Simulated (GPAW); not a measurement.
# Y2COS MXene monolayer: simulated STM images, part 2 of 2

Aim: Tersoff-Hamann images of Y2COS MXene monolayer at several biases.

GPAW 26.7.0; GPAW, PAW setups; layer in a repeated cell with vacuum, relaxation of atoms and in-plane cell (the session's first sound run).

So far. Step 2 (Relaxation): The relaxation lowered the energy of the cell by 1.70 eV (energies extrapolated to zero smearing; the optimiser's log prints free energies). The largest force left on a free atom is 0.018 eV/Å.

### Step 3. Plane waves, PBE (continued)

Level of this step: GPAW, PAW setups; slab in vacuum (GPAW).

Local density of states summed over the bias window over a1 and a2. Sample bias -1.5 V, constant height 3.0 Å over the top atom.

Values in units of 1e-5 arbitrary, 12 rows by 16 columns, each cell a mean:
```
0.8 0.9 0.9 1.0 1.2 1.3 1.5 1.5 1.5 1.4 1.3 1.1 1.0 0.9 0.8 0.8
0.9 0.9 1.0 1.0 1.1 1.2 1.3 1.3 1.2 1.2 1.1 1.0 1.0 0.9 0.9 0.9
1.1 1.1 1.1 1.1 1.1 1.2 1.2 1.2 1.1 1.1 1.1 1.1 1.1 1.1 1.1 1.1
1.4 1.3 1.3 1.2 1.2 1.3 1.3 1.2 1.2 1.3 1.4 1.4 1.5 1.5 1.5 1.5
1.6 1.5 1.3 1.2 1.2 1.2 1.2 1.3 1.4 1.6 1.7 1.8 1.8 1.8 1.8 1.7
1.7 1.5 1.3 1.2 1.1 1.2 1.3 1.4 1.7 1.8 2.0 2.0 2.1 2.1 2.0 1.9
1.7 1.4 1.2 1.1 1.1 1.3 1.5 1.7 1.9 2.1 2.2 2.2 2.2 2.2 2.0 1.9
1.5 1.2 1.1 1.1 1.2 1.4 1.7 1.9 2.1 2.2 2.3 2.3 2.2 2.1 2.0 1.8
1.2 1.0 1.0 1.0 1.2 1.5 1.7 1.9 2.1 2.3 2.3 2.3 2.1 2.0 1.8 1.5
1.0 0.9 0.9 1.0 1.3 1.5 1.7 1.9 2.1 2.2 2.2 2.1 1.9 1.7 1.4 1.2
0.8 0.8 0.9 1.0 1.3 1.5 1.7 1.9 2.0 2.0 1.9 1.8 1.6 1.3 1.1 0.9
0.9 0.8 0.9 1.0 1.2 1.5 1.6 1.7 1.8 1.8 1.7 1.5 1.2 1.0 0.9 0.8
```
Columns: a1 from 0 to 0.95; rows upwards: a2 from 0 to 0.95.

Tip height over the top atom over a1 and a2. Sample bias 2 V, constant current at the mean current 3.0 Å over the top atom.

Values in Å, 12 rows by 16 columns, each cell a mean:
```
2.93 2.92 2.93 2.95 2.98 3.01 3.01 3.01 3.01 3.01 3.00 2.97 2.94 2.93 2.92 2.93
2.94 2.94 2.95 2.96 2.97 2.98 2.99 2.99 2.98 2.97 2.97 2.95 2.94 2.94 2.94 2.94
2.97 2.97 2.96 2.96 2.96 2.98 2.99 2.98 2.96 2.96 2.97 2.97 2.97 2.96 2.96 2.96
3.01 3.01 2.98 2.97 2.99 3.00 3.00 2.98 2.97 2.99 3.01 3.01 3.01 3.01 3.01 3.01
3.03 3.01 2.99 2.99 2.99 3.00 2.99 2.99 3.00 3.02 3.03 3.03 3.04 3.04 3.03 3.03
3.03 3.00 2.99 2.97 2.97 2.98 2.99 3.00 3.03 3.05 3.05 3.05 3.07 3.06 3.05 3.05
3.03 3.01 2.98 2.96 2.96 2.99 3.02 3.03 3.06 3.07 3.07 3.08 3.07 3.07 3.07 3.05
3.02 2.99 2.96 2.96 2.98 3.01 3.03 3.04 3.06 3.07 3.08 3.09 3.08 3.06 3.05 3.03
2.98 2.96 2.95 2.95 2.98 3.01 3.03 3.05 3.07 3.08 3.08 3.08 3.07 3.05 3.03 3.01
2.94 2.93 2.93 2.95 2.98 3.01 3.04 3.05 3.06 3.07 3.07 3.06 3.05 3.03 2.99 2.97
2.93 2.92 2.93 2.95 2.97 3.01 3.03 3.04 3.06 3.07 3.05 3.03 3.02 2.99 2.96 2.94
2.93 2.93 2.93 2.95 2.98 3.01 3.03 3.03 3.04 3.04 3.03 3.01 2.98 2.95 2.94 2.93
```
Columns: a1 from 0 to 0.95; rows upwards: a2 from 0 to 0.95.

Local density of states summed over the bias window over a1 and a2. Sample bias 2 V, constant height 3.0 Å over the top atom.

Ten even steps from '0' (2.93 × 1e-6 arbitrary) to '9' (4.07 × 1e-6 arbitrary):
```
00001246555564210000
00001244444442100000
00011223333221100000
11111123332111111101
32221234432122232222
44422344432244444444
66433444433466656656
65433444334566677766
65433333345677788777
65432223456788898887
65421124567999999997
66421246678999999987
64211246678999999876
42111246678999998766
31001345789999998754
10001246788999887642
00001246778998776421
00000245678987654200
00001246677776642100
10001346666666431000
```
Columns: a1 from 0 to 0.95; rows upwards: a2 from 0 to 0.95.

Force by atom:

```tsv
atom	x (eV/Å)	y (eV/Å)	z (eV/Å)	size
S1	0.0000	0.0000	0.0213	0.0213
Y2	0.0000	0.0000	0.0000	0.0000
C3	0.0000	0.0000	0.0194	0.0194
Y4	0.0000	0.0000	-0.0529	0.0529
O5	0.0000	0.0000	-0.0376	0.0376
```

The potential is flat to 4.5e-4 eV/Å where it is read, so the vacuum is wide enough.

### Step 4. A changed run

One more run, with changed settings.

run.py

```python
import json
import numpy as np
from ase import Atoms
from gpaw import GPAW, PW

slab = Atoms(
    ['S', 'Y', 'C', 'Y', 'O'],
    positions=[
        [-0.00000, 2.08332, 9.00000],
        [1.80420, 1.04165, 10.63945],
        [-0.00000, 0.00000, 12.01951],
        [-0.00000, 2.08332, 13.82402],
        [1.80420, 1.04165, 14.50796]],
    cell=[[3.6084, -0.0, 0.0], [-1.8042, 3.12497, 0.0], [0.0, 0.0, 23.508]],
    pbc=[True, True, False])

slab.calc = GPAW(mode=PW(500), xc='PBE', kpts={'size': (9, 9, 1), 'gamma': True},
                 occupations={'name': 'fermi-dirac', 'width': 0.05}, nbands='80%',
                 convergence={'density': 1e-05}, maxiter=75,
                 poissonsolver={'dipolelayer': 'xy'},
                 symmetry={'tolerance': 1e-3}, txt='slab.txt')
result = {}
energy = slab.get_potential_energy()
fermi = slab.calc.get_fermi_level()
v = slab.calc.get_electrostatic_potential().mean((0, 1)) - fermi
n = slab.calc.get_pseudo_density().mean((0, 1))
L = slab.cell[2, 2]
z = np.arange(len(v)) * L / len(v)
low, high = slab.positions[:, 2].min(), slab.positions[:, 2].max()
below, above = np.interp([low - 6.8, high + 6.8], z, v)
slopes = [np.interp(x, z, np.gradient(v, z)) for x in (low - 6.8, high + 6.8)]
eps = np.array([[slab.calc.get_eigenvalues(k, s) for k in range(len(slab.calc.get_ibz_k_points()))]
                for s in range(slab.calc.get_number_of_spins())]) - fermi
top, bottom = eps[eps < 0].max(), eps[eps > 0].min()
dipole = slab.get_dipole_moment()[2]
print(f'energy {energy:.4f} eV, Fermi level {fermi:.4f} eV, dipole {dipole:.5f} e A')
print(f'potential 6.8 A off the faces, from the Fermi level: lower {below:.4f} eV, upper {above:.4f} eV')
print(f'slope of the potential there: lower {slopes[0]:.5f}, upper {slopes[1]:.5f} eV/A')
print(f'nearest levels on the mesh: {top:.4f} and {bottom:.4f} eV')
print('magnetic moment', round(slab.get_magnetic_moment(), 3))
result.update(energy=energy, fermi=fermi, dipole=dipole, below=below, above=above, slopes=slopes, edges=[top, bottom],
              z=z.tolist(), v=v.tolist(), n=n.tolist(), positions=slab.positions.tolist(),
              forces=slab.get_forces(apply_constraint=False).tolist(), moments=slab.get_magnetic_moments().tolist())
json.dump(result, open('result.json', 'w'))
```

The run is started by

```sh
$ OMP_NUM_THREADS=1 OPENBLAS_NUM_THREADS=1 python run.py
```

The log of the run:

```text
ValueError: Too few bands!  Electrons: 38.0, bands: 80%
```

Run time: 0.5 s. Hardware: 1 thread of AMD EPYC 9B45 (Zen 5), shared host; peak memory 0.11 GiB.

The program refused the input before any cycle.

The program's message: “ValueError: Too few bands! Electrons: 38.0, bands: 80%”

The change that led to it: nbands = "80 % of the filled bands".

### Step 5. Summary of results

| Item | Value |
| --- | --- |
| work function, upper and lower face | 5.175 and 6.805 eV |
| dipole along the normal | 0.102 e Å |
| corrugation at -1.5 V | 0.485 Å |
| corrugation at 2 V | 0.171 Å |

In words: The corrugation at constant current is largest at -1.5 V, where the tip height varies by 0.48 Å over the cell. Negative sample bias images filled states, positive bias empty ones. The two faces differ by 1.6 eV, the step that the slab's dipole makes (e p/(ε0 A) gives 1.6 eV), so the dipole layer is needed. The images are of Tersoff-Hamann type: an s-wave tip, no tip-sample forces, heights closer than in a microscope. The starting lattice was a guess from atomic radii; the relaxation moved it by 4 %. The relaxation of atoms and cell ran in a fully periodic cell without the dipole layer, so the atoms of this polar layer felt a small spurious field. The layer's cell and atoms come from the relaxation; spin-orbit coupling and temperature are left out.

[Logs are printed without paths, hosts, clocks, repeated set-up lines and the standing remarks that a program may print on its own settings, such as how far it seeks lower states.]

[Hosts, paths, dates, database ids (printed as entryN), source tags and the programs' standing remarks are cut or masked in the printed files.]
